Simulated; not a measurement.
# Electron–phonon scattering in MnSe (Fm-3m)

Question: is the lattice of MnSe (Fm-3m) stable, and if so, what are its coupling constant and resistivity?

Calculated with an electronic-structure code; DFT PBEsol, scalar-relativistic, plane waves, PAW; PAW set soft_1.

### Step 1. The starting structure

The structure is cubic, space group Fm-3m (No. 225). Conventional cell: a = 5.440 Å, b = 5.440 Å, c = 5.440 Å, α = 90.00°, β = 90.00°, γ = 90.00°. Nearest to Mn lie 6 Se at 2.72 Å. Nearest to Se lie 6 Mn at 2.72 Å. Farther neighbours and most contacts between anions are not listed.

### Step 2. Relaxation

The structure is brought to rest under this functional.

input.yaml reads:

```yaml
crystal:
  lattice:
    - [0.0, 2.72, 2.72]
    - [2.72, 0.0, 2.72]
    - [2.72, 2.72, 0.0]
  atoms:
    - { symbol: Mn, position: [0.0, 0.0, 0.0], spin: 4.62 }
    - { symbol: Se, position: [0.5, 0.5, 0.5] }
kpoints:
  mp_grid: { grid: [10, 10, 10] }
hamiltonian:
  xc: pbesol
  pseudopotentials: { kind: paw, paw: { folder: soft_1 }, xc_functional: pbe }
scf:
  occupations: { method: gaussian, width: 0.1 }
output:
  forces: true
  stress: true
  eigenvalues: true
  populations: true
magnetization:
  spin_polarized: true
relax:
  adjacent_minimum: "off"
  f_tol: 0.005
  max_steps: 80
  cell: { stress_tol: 0.05 }
```

On the command line:

```sh
$ dft run input.yaml --threads 4 --pin off --max-ram 12288MiB --backend cpu --events-out ev --progress --plain --runs-dir out
```

Numbers of over 12 decimals in the logs are rounded to 6 here.

The program printed:

```text
Engine: dft, x86_64-unknown-linux-gnu
Pseudopotentials: kind: paw
Pseudopotential: Mn, paw, valence charge 15, recommended cutoff 420 eV (normal), soft_1/Mn.paw
Pseudopotential: Se, paw, valence charge 16, recommended cutoff 420 eV (normal), soft_1/Se.paw
Functional definition: PBEsol
  exchange = pbesol_x
  correlation = pbesol_c
Crystal: 2 atoms, lattice volume = 40.247 Å³
Basis set: ecut = 420 eV, 749 PW (Γ), exchange–correlation on 54×54×54 points (8 copies of the dense FFT grid, shifted against one another)
Bands: 22, of which v1, the nominal top of the filled ones, is band 16 counted from 1 (15 counted from 0)
Symmetry: 48 space group operations
Space group: Fm-3m (ITA 225), of the structure as read, at distance tolerance 3.4e-5 Å
Magnetic group: BNS 225.116 (UNI 1618), of the structure as read, at distance tolerance 3.4e-5 Å
k-points: 47 of 1000
Non-local potential: Mn, projectors of the file, l = 0: 3, l = 1: 2, l = 2: 3, l = 3: 1
Non-local potential: Se, projectors of the file, l = 0: 2, l = 1: 2, l = 2: 3, l = 3: 1
PAW form: soft (Blöchl's): semilocal exchange-correlation on the pseudo side does not see the compensation charge
PAW frozen core: Mn, regenerated for the run's functional, and the local potential with it (the file was generated under x = pbe(κ = 0.804, μ = 0.219515), c = pbe(β = 0.066725))
PAW frozen core: Se, regenerated for the run's functional, and the local potential with it (the file was generated under x = pbe(κ = 0.804, μ = 0.219515), c = pbe(β = 0.066725))
PAW one-centre angular grid: Mn, 590 points (default); XC on 64 Gauss nodes
PAW one-centre angular grid: Se, 590 points (default); XC on 64 Gauss nodes
Initial density: superposition of atomic densities (chi_scale 0.1, normalization cell, long waves kept (reshape's long-wave potential 0.00 eV rms))
Starting moments: Σ|m| = 4.62 μB on 1 of 2 sites
Initial wavefunctions: pseudopotential atomic-orbital guess
Functional: x = pbesol(κ = 0.804, μ = 0.123457), c = pbesol(β = 0.046)
SCF iter   1: F=—  HF=-9294.074765 eV  |F-HF|=—  |Δ(HF+E_count)|=         —  Δρ=6.79e-2 (↑6.70e-2 ↓6.79e-2)  dr2=7.71e0  dr2_m=1.20e-2  M=4.376 μB ∫|m|=4.378 μB  β_m=0.30  ethr=3.10e-3  ⟨swp⟩=4.9  Hψ=8332  notcnv=0
Mixer restart at iter 1: flushing history
preconditioner: auto → Kerker (q_TF=auto, 2.612 Å⁻¹)  [metal: Δε(μ)=0.017 eV  Ē_g=9.177 eV  σ=0.100 eV  W_gap=0.09  n_scr=14 (ndim 8)  ℏωp=21.1 eV  f_vac=0.000  D(μ)=2.21/eV (n_scr^D=14)]
spin=Collinear: Kerker preconditioning applied to the charge; magnetization (m = ρ↑ − ρ↓) channel mixes plain (no charge-response kernel on spin).
SCF iter   2: F=—  HF=-9293.732013 eV  |F-HF|=—  |Δ(HF+E_count)|=   3.43e-1  Δρ=3.48e-2 (↑2.90e-2 ↓3.48e-2)  dr2=2.16e0  dr2_m=4.80e-3  M=4.499 μB ∫|m|=4.501 μB  β_m=0.42  ethr=3.10e-3  ⟨swp⟩=2.7  Hψ=4871  notcnv=0  defer=120
SCF iter   3: F=—  HF=-9293.464112 eV  |F-HF|=—  |Δ(HF+E_count)|=   2.68e-1  Δρ=1.26e-2 (↑9.89e-3 ↓1.26e-2)  dr2=2.91e-1  dr2_m=3.20e-3  M=4.581 μB ∫|m|=4.584 μB  β_m=0.57  ethr=3.10e-3  ⟨swp⟩=2.3  Hψ=3384  notcnv=0  defer=121
SCF iter   4: F=—  HF=-9293.336594 eV  |F-HF|=—  |Δ(HF+E_count)|=         —  Δρ=8.37e-3 (↑4.12e-3 ↓8.37e-3)  dr2=2.74e-2  dr2_m=4.73e-3  M=4.709 μB ∫|m|=4.712 μB  β_m=0.57  ethr=9.40e-4  ⟨swp⟩=2.9  Hψ=3795  notcnv=0  defer=130
Mixer restart at iter 4: flushing history
SCF iter   5: F=—  HF=-9293.360639 eV  |F-HF|=—  |Δ(HF+E_count)|=         —  Δρ=3.82e-3 (↑1.64e-3 ↓3.82e-3)  dr2=4.02e-3  dr2_m=1.78e-3  M=4.709 μB ∫|m|=4.712 μB  β_m=0.57  ethr=8.85e-5  ⟨swp⟩=2.2  Hψ=3034  notcnv=0  defer=129
Mixer restart at iter 5: flushing history
SCF iter   6: F=—  HF=-9293.366769 eV  |F-HF|=—  |Δ(HF+E_count)|=   6.13e-3  Δρ=3.10e-3 (↑9.91e-4 ↓3.10e-3)  dr2=4.62e-3  dr2_m=8.00e-4  M=4.720 μB ∫|m|=4.723 μB  β_m=0.79  ethr=1.30e-5  ⟨swp⟩=1.0  Hψ=2068  notcnv=0  defer=129
SCF iter   7: F=—  HF=-9293.369571 eV  |F-HF|=—  |Δ(HF+E_count)|=   2.80e-3  Δρ=1.99e-3 (↑1.99e-3 ↓6.06e-4)  dr2=1.05e-3  dr2_m=3.39e-4  M=4.734 μB ∫|m|=4.737 μB  β_m=0.73  ethr=1.30e-5  ⟨swp⟩=2.0  Hψ=3858  notcnv=0  defer=129
SCF iter   8: F=—  HF=-9293.368723 eV  |F-HF|=—  |Δ(HF+E_count)|=   8.48e-4  Δρ=3.78e-4 (↑3.19e-4 ↓3.78e-4)  dr2=1.57e-4  dr2_m=5.64e-6  M=4.732 μB ∫|m|=4.735 μB  β_m=0.82  ethr=3.39e-6  ⟨swp⟩=2.0  Hψ=3600  notcnv=0  defer=128
SCF iter   9: F=—  HF=-9293.369060 eV  |F-HF|=—  |Δ(HF+E_count)|=   3.37e-4  Δρ=1.26e-4 (↑8.79e-5 ↓1.26e-4)  dr2=1.50e-5  dr2_m=1.06e-6  M=4.728 μB ∫|m|=4.731 μB  β_m=0.91  ethr=5.06e-7  ⟨swp⟩=2.4  Hψ=3521  notcnv=0  defer=128
SCF iter  10: F=—  HF=-9293.369088 eV  |F-HF|=—  |Δ(HF+E_count)|=   2.82e-5  Δρ=5.58e-5 (↑5.51e-5 ↓5.58e-5)  dr2=2.90e-6  dr2_m=6.16e-7  M=4.727 μB ∫|m|=4.730 μB  β_m=0.81  ethr=4.83e-8  ⟨swp⟩=2.0  Hψ=3291  notcnv=0  defer=128
SCF iter  11: F=—  HF=-9293.369088 eV  |F-HF|=—  |Δ(HF+E_count)|=   2.30e-7  Δρ=2.30e-5 (↑1.41e-5 ↓2.30e-5)  dr2=5.21e-7  dr2_m=2.70e-8  M=4.727 μB ∫|m|=4.730 μB  β_m=0.91  ethr=9.37e-9  ⟨swp⟩=2.0  Hψ=3293  notcnv=0  defer=128
SCF iter  12: F=—  HF=-9293.369088 eV  |F-HF|=—  |Δ(HF+E_count)|=   1.28e-7  Δρ=8.63e-6 (↑8.63e-6 ↓6.95e-6)  dr2=2.16e-8  dr2_m=1.74e-8  M=4.727 μB ∫|m|=4.730 μB  β_m=0.95  ethr=1.68e-9  ⟨swp⟩=2.0  Hψ=2565  notcnv=0  defer=128
SCF iter  13: F=-9293.369088 eV  HF=-9293.369088 eV  |F-HF|=9.06e-9  |Δ(HF+E_count)|=   5.03e-8  Δρ=4.64e-6 (↑2.51e-6 ↓4.64e-6)  dr2=1.47e-8  dr2_m=2.98e-9  M=4.727 μB ∫|m|=4.730 μB  ethr=6.97e-11  ⟨swp⟩=4.8  Hψ=7617  notcnv=0
SCF 1 converged in 13 iterations: F = -9293.369088 eV  dr2 = 1.47e-8
  greatest PAW one-centre occupation: 1.000 electrons in one spin orbital (limit 2), on the Mn atom at site 0 (counted from 0), in its partial waves of l = 0
relax step   1: F+E_penalty+E_count = -9293.36908794 eV  Δ(F+E_penalty+E_count) = +0.000e0 eV  max|allowed force component| = 3.813e-30 eV/Å  Δτ_max = 0.0000 Å  P = -4.966 GPa  Ω = 40.247 Å³  (13 SCF iters, dr2 threshold 1.00e-7 eV, accepted)
Crystal: 2 atoms, lattice volume = 36.673 Å³
Basis set: ecut = 420 eV, 725 PW (Γ), exchange–correlation on 54×54×54 points (8 copies of the dense FFT grid, shifted against one another)
Initial density: handed on by an earlier stage of this run
Starting moments: Σ|m| = 4.62 μB on 1 of 2 sites; this step starts from the density that it was given
Initial wavefunctions: those handed on with the density
iter 1 solved again at ethr=2.23e-4 eV; its pass at ethr=3.10e-3 eV (dr2=6.92e-2 eV) is discarded
[...]
SCF iter   6: F=—  HF=-9293.442567 eV  |F-HF|=—  |Δ(HF+E_count)|=   2.80e-6  Δρ=2.97e-5 (↑2.97e-5 ↓1.77e-5)  dr2=3.34e-7  dr2_m=8.60e-8  M=4.257 μB ∫|m|=4.262 μB  β_m=0.90  ethr=2.48e-8  ⟨swp⟩=2.1  Hψ=3488  notcnv=0
SCF iter   7: F=—  HF=-9293.442567 eV  |F-HF|=—  |Δ(HF+E_count)|=   2.16e-7  Δρ=1.75e-5 (↑1.32e-5 ↓1.75e-5)  dr2=3.24e-7  dr2_m=3.55e-9  M=4.257 μB ∫|m|=4.262 μB  β_m=0.95  ethr=1.08e-9  ⟨swp⟩=2.0  Hψ=3524  notcnv=0
SCF iter   8: F=-9293.442567 eV  HF=-9293.442567 eV  |F-HF|=8.22e-8  |Δ(HF+E_count)|=   1.37e-8  Δρ=1.01e-5 (↑4.29e-6 ↓1.01e-5)  dr2=9.15e-8  dr2_m=4.20e-9  M=4.257 μB ∫|m|=4.262 μB  ethr=6.45e-10  ⟨swp⟩=2.5  Hψ=6742  notcnv=0
SCF 3 converged in 8 iterations: F = -9293.442567 eV  dr2 = 9.15e-8
relax step   3: F+E_penalty+E_count = -9293.44256726 eV  Δ(F+E_penalty+E_count) = -5.476e-3 eV  max|allowed force component| = 5.193e-30 eV/Å  Δτ_max = 0.0000 Å  P = +0.161 GPa  Ω = 35.508 Å³  energy of the carried Pulay correction = +1.920e-3 eV  (8 SCF iters, dr2 threshold 2.00e-7 eV, accepted)
[...]
relax step   4: F+E_penalty+E_count = -9293.44255776 eV  Δ(F+E_penalty+E_count) = +9.498e-6 eV  max|allowed force component| = 3.616e-30 eV/Å  Δτ_max = 0.0000 Å  P = -0.047 GPa  Ω = 35.629 Å³  energy of the carried Pulay correction = +1.868e-3 eV  (7 SCF iters, dr2 threshold 6.50e-8 eV, accepted)
Basis set: ecut = 420 eV, 725 PW (Γ), exchange–correlation on 50×50×50 points (8 copies of the dense FFT grid, shifted against one another)
Initial wavefunctions: pseudopotential atomic-orbital guess (no wavefunctions were taken with the density)
iter 1 solved again at ethr=2.48e-8 eV; its pass at ethr=3.10e-3 eV (dr2=7.69e-6 eV) is discarded
SCF iter   1: F=—  HF=-9293.440501 eV  |F-HF|=—  |Δ(HF+E_count)|=         —  Δρ=1.36e-4 (↑9.79e-5 ↓1.36e-4)  dr2=8.69e-6  dr2_m=4.58e-7  M=4.269 μB ∫|m|=4.274 μB  β_m=0.65  ethr=2.48e-8  ⟨swp⟩=3.0  Hψ=14907  notcnv=0
preconditioner: auto → none  [metal: Δε(μ)=0.037 eV  Ē_g=9.808 eV  σ=0.100 eV  W_gap=0.21  n_scr=8 (ndim 8)  ℏωp=22.4 eV  f_vac=0.000  D(μ)=1.18/eV (n_scr^D=14)]
SCF iter   2: F=—  HF=-9293.440499 eV  |F-HF|=—  |Δ(HF+E_count)|=   1.76e-6  Δρ=6.54e-5 (↑6.54e-5 ↓4.46e-5)  dr2=2.39e-6  dr2_m=1.23e-7  M=4.269 μB ∫|m|=4.274 μB  β_m=0.47  ethr=2.48e-8  ⟨swp⟩=2.7  Hψ=3303  notcnv=0
SCF iter   3: F=—  HF=-9293.440502 eV  |F-HF|=—  |Δ(HF+E_count)|=   2.69e-6  Δρ=3.73e-5 (↑3.73e-5 ↓2.51e-5)  dr2=2.61e-7  dr2_m=1.12e-7  M=4.268 μB ∫|m|=4.274 μB  β_m=0.47  ethr=7.70e-9  ⟨swp⟩=2.0  Hψ=3525  notcnv=0
SCF iter   4: F=—  HF=-9293.440503 eV  |F-HF|=—  |Δ(HF+E_count)|=   8.72e-7  Δρ=2.05e-5 (↑1.81e-5 ↓2.05e-5)  dr2=5.28e-8  dr2_m=7.46e-8  M=4.268 μB ∫|m|=4.274 μB  β_m=0.73  ethr=8.42e-10  ⟨swp⟩=1.2  Hψ=2127  notcnv=0
SCF iter   5: F=—  HF=-9293.440504 eV  |F-HF|=—  |Δ(HF+E_count)|=   1.07e-6  Δρ=2.54e-5 (↑2.54e-5 ↓1.73e-5)  dr2=1.12e-7  dr2_m=1.25e-7  M=4.268 μB ∫|m|=4.273 μB  β_m=0.73  ethr=1.70e-10  ⟨swp⟩=2.0  Hψ=3554  notcnv=0
SCF iter   6: F=—  HF=-9293.440504 eV  |F-HF|=—  |Δ(HF+E_count)|=   3.76e-7  Δρ=8.47e-6 (↑8.47e-6 ↓1.45e-6)  dr2=2.01e-8  dr2_m=4.91e-9  M=4.268 μB ∫|m|=4.273 μB  β_m=0.72  ethr=1.70e-10  ⟨swp⟩=2.1  Hψ=3470  notcnv=0
SCF iter   7: F=—  HF=-9293.440504 eV  |F-HF|=—  |Δ(HF+E_count)|=   1.23e-8  Δρ=1.16e-6 (↑8.62e-7 ↓1.16e-6)  dr2=1.41e-9  dr2_m=1.18e-11  M=4.268 μB ∫|m|=4.273 μB  β_m=0.70  ethr=6.48e-11  ⟨swp⟩=2.5  Hψ=3135  notcnv=0
SCF iter   8: F=—  HF=-9293.440504 eV  |F-HF|=—  |Δ(HF+E_count)|=  7.64e-10  Δρ=7.16e-8 (↑7.16e-8 ↓6.13e-8)  dr2=4.73e-12  dr2_m=3.56e-13  M=4.268 μB ∫|m|=4.273 μB  β_m=0.85  ethr=4.55e-12  ⟨swp⟩=2.0  Hψ=3220  notcnv=0
SCF iter   9: F=-9293.440504 eV  HF=-9293.440504 eV  |F-HF|=9.09e-12  |Δ(HF+E_count)|=  1.82e-11  Δρ=1.16e-7 (↑3.84e-8 ↓1.16e-7)  dr2=9.43e-12  dr2_m=6.43e-13  M=4.268 μB ∫|m|=4.273 μB  ethr=1.00e-12  ⟨swp⟩=3.9  Hψ=8087  notcnv=0
SCF 5 converged in 9 iterations: F = -9293.440504 eV  dr2 = 9.43e-12
relax step   5: F+E_penalty+E_count = -9293.44050405 eV  Δ(F+E_penalty+E_count) = +2.054e-3 eV  max|allowed force component| = 1.874e-30 eV/Å  Δτ_max = 0.0000 Å  P = -0.028 GPa  Ω = 35.629 Å³  stress off target by 2.78e-2 GPa  SCF on the basis re-selected at this cell (its energy is not comparable with the rows above)  (9 SCF iters)
basis re-selected at this cell: Δ(F+E_penalty+E_count) = +2.054e-3 eV, ΔP = +0.019 GPa vs the last step (what re-selecting the basis moved, of the pressure what is left beyond the Pulay correction that the steps carried, after the strain that the cell walked since its last selection, with what the two solves' SCF thresholds leave and, on support functions, any second-order correction that the steps lacked; it is no measure of the basis error at this ecutwfc). The dense FFT grid was sized anew with the basis: this SCF ran on 25×25×25 points, the steps before it on 27×27×27, so part of this shift can come from that change (see relax.cell in the input reference). [rest of the remark cut]
SCF converged after 9 iterations
Magnetization: 4.2677 μB (17.6339 up, 13.3661 down)
Absolute magnetization: 4.2716 μB (∫|ρ↑−ρ↓|, with the PAW one-centre terms)
Spin contamination: 0.0531 ħ² per cell (⟨S²⟩ above its minimum at these occupations)
Per-site moments (μB) at R_I (Å): [(3.886742, 1.077331), (0.068122, 1.077331)]
Free energy (F): -9293.440504 eV
Harris-Foulkes:  -9293.440504 eV  (|F-HF|=9.09e-12)
Internal energy: -9293.434589 eV  (E = F + TS)
E sigma→0 (E₀):  -9293.437547 eV
Entropy (-TS):   -0.005915 eV (-2.957 meV/atom)
Fermi energy:    12.704361 eV
--- Per-component energies (eV) ---
  E_band       = -606.393012
  E_kinetic    = 426.875199
  E_local      = -4616.244797  (includes V_loc(G=0)·N_el)
  E_nonlocal   = 115.871749
  E_hartree    = 2120.447912
  E_xc         = -191.551196
  E_vxc        = -227.650866  (∫ρ·V_xc dr)
  E_paw        = -3389.272221  (= ΣΔE_a)
  E_vpaw       = -546.139979  (= ΣTr[D̂ρ^β])
  E_aug_tail   = -0.000273  (compensation charges beyond the density's cutoff)
  E_ewald      = -3760.739065
  E_core_change = 1.178102  (= ΣΔE_core)
  E_smearing   = -0.005915  (= −TS)
  E_closure    = -0.000000  (closes the sum)
  Σ components = -9293.440504   (vs F -9293.440504, Δ=0.00e0)
--- Forces (eV/Å), atoms counted from 1 ---
  atom   1  Mn    -0.00000000     0.00000000     0.00000000
  atom   2  Se    -0.00000000     0.00000000    -0.00000000
  max |Σ_I F_I| component: 7.63e-30 eV/Å
--- Stress (GPa, compression-positive) ---
       -0.027842      -0.000000      -0.000000
       -0.000000      -0.027842      -0.000000
       -0.000000      -0.000000      -0.027842
  P = ⅓ Tr σ = -0.0278 GPa (-0.278 kbar)
--- Band table (eV; the first three rows and the last of 94) ---
  k-point 0 ↑: bands = [... 12 lower, 9.3277, 9.4235, 9.4235, 11.1141, 11.1141, 11.1141, 14.5671, 21.3185, ... 2 higher]
  k-point 1 ↑: bands = [... 12 lower, 9.0986, 9.3927, 9.3927, 10.5386, 11.4762, 11.4762, 15.3571, 20.2388, ... 2 higher]
  k-point 2 ↑: bands = [... 12 lower, 8.5641, 9.5204, 9.5204, 10.1373, 12.1647, 12.1647, 16.3021, 19.6910, ... 2 higher]
  k-point 46 ↓: bands = [... 12 lower, 8.2932, 13.0260, 13.5129, 13.6201, 13.8731, 13.9382, 17.7935, 20.1523, ... 2 higher]
--- Relaxed structure (4 steps of the walk, 4 accepted, 1 SCFs on fresh bases) ---
  F+E_penalty+E_count = -9293.44050405 eV   max|allowed force component| = 1.874e-30 eV/Å   (the final SCF, on the basis selected at the relaxed cell)
  cell:  # Å, volume = 35.6291 Å³
    - [0, 2.611711, 2.611711]
    - [2.611711, 0, 2.611711]
    - [2.611711, 2.611711, 0]
  atoms:
    - { symbol: Mn, position: [0, 0, 0] }
    - { symbol: Se, position: [0.5, 0.5, 0.5] }
--- Löwdin populations: 2 sites ---
  site symbol       q [e]    m [muB]
     0     Mn     14.1425     4.1180
     1     Se     16.6860     0.1273
  spilling = 0.005532 (of n_electrons = 31.000000)
```

The job ended after 5.8 s (4 threads of Intel Xeon 6975P-C (Granite Rapids), shared host; peak memory 0.47 GiB).

Step by step:

```tsv
step	energy less that of the first step (eV)	largest force component (eV/Å)	pressure (GPa)	volume (Å³)
1	0.0000	0.0000	-4.97	40.25
2	-0.0680	0.0000	-1.34	36.67
3	-0.0735	0.0000	0.16	35.51
4	-0.0735	0.0000	-0.05	35.63
5*	-0.0714	0.0000	-0.03	35.63
```

Relaxation steps marked * repeat the geometry before them on a plane-wave basis chosen anew for their cell, so energy and pressure can jump there.

Forces are held to the 48 operations that the run works with; a distortion that breaks them can't arise in this run.

```tsv
conventional cell, symmetrised	before	after	change
a (Å)	5.440	5.223	-4.0 %
b (Å)	5.440	5.223	-4.0 %
c (Å)	5.440	5.223	-4.0 %
volume (Å³/atom)	20.12	17.81	-11.5 %
```

Final coordinates:

```xyz
2
Lattice="0.0000 2.6117 2.6117 2.6117 0.0000 2.6117 2.6117 2.6117 0.0000" Properties=species:S:1:pos:R:3 pbc="T T T"
Mn    0.0000    0.0000    0.0000
Se    2.6117    2.6117    2.6117
```

This step gave:

| Property | Result |
| --- | --- |
| magnetization | 4.268 μB |
| absolute magnetization | 4.272 μB |
| site moments | 3.887, 0.06812 μB |
| pressure | -0.02784 GPa |
| volume per atom | 17.81 Å³/atom |
| metallic on mesh | yes |
| gap on the k-mesh | 0 eV |

The largest force is now zero by symmetry and the largest stress component 0.028 GPa.

### Step 3. Relaxing cell and atoms

The relaxation is repeated from the new cell as a check.

input.yaml, the sections that differ from step 2:

```yaml
crystal:
  lattice:
    - [0.0, 2.6117110504, 2.6117110504]
    - [2.6117110504, 0.0, 2.6117110504]
    - [2.6117110504, 2.6117110504, 0.0]
  atoms:
    - { symbol: Mn, position: [0.0, 0.0, 0.0], spin: 4.28 }
    - { symbol: Se, position: [0.5, 0.5, 0.5] }
# kpoints, hamiltonian, scf, output, magnetization, relax: as in step 2
```

The program printed:

```text
[the first part of the log is left out]
  E_ewald      = -3760.739065
  E_core_change = 1.178102  (= ΣΔE_core)
  E_smearing   = -0.005915  (= −TS)
  E_closure    = 0.000000  (closes the sum)
  Σ components = -9293.440504   (vs F -9293.440504, Δ=0.00e0)
[...]
--- Stress (GPa, compression-positive) ---
       -0.027842       0.000000      -0.000000
        0.000000      -0.027842      -0.000000
        0.000000       0.000000      -0.027842
  P = ⅓ Tr σ = -0.0278 GPa (-0.278 kbar)
--- Band table (eV; the first three rows and the last of 94) ---
[...]
--- Relaxed structure (1 steps of the walk, 1 accepted, 1 SCFs on fresh bases) ---
[...]
cell:  # Å, volume = 35.6291 Å³
    - [0.0, 2.6117110504, 2.6117110504]
    - [2.6117110504, 0.0, 2.6117110504]
    - [2.6117110504, 2.6117110504, 0.0]
  atoms:
    - { symbol: Mn, position: [0.0, 0.0, 0.0] }
    - { symbol: Se, position: [0.5, 0.5, 0.5] }
--- Löwdin populations: 2 sites ---
  site symbol       q [e]    m [muB]
     0     Mn     14.1425     4.1180
     1     Se     16.6860     0.1273
  spilling = 0.005532 (of n_electrons = 31.000000)
```

The job ended after 2.3 s (4 threads; peak memory 0.39 GiB; 7.2 s of CPU time).

Little changed from the start: no atom moved by 0.005 Å and no cell edge by 0.1 %.

The largest force is now zero by symmetry and the largest stress component 0.028 GPa, small enough for phonons.

[end of part 1 of 5]

[Logs are printed without paths, hosts, clocks, repeated set-up lines and the standing remarks that a program may print on its own settings, such as how far it seeks lower states.]

[Hosts, paths, dates, database ids (printed as entryN), source tags and the programs' standing remarks are cut or masked in the printed files.]
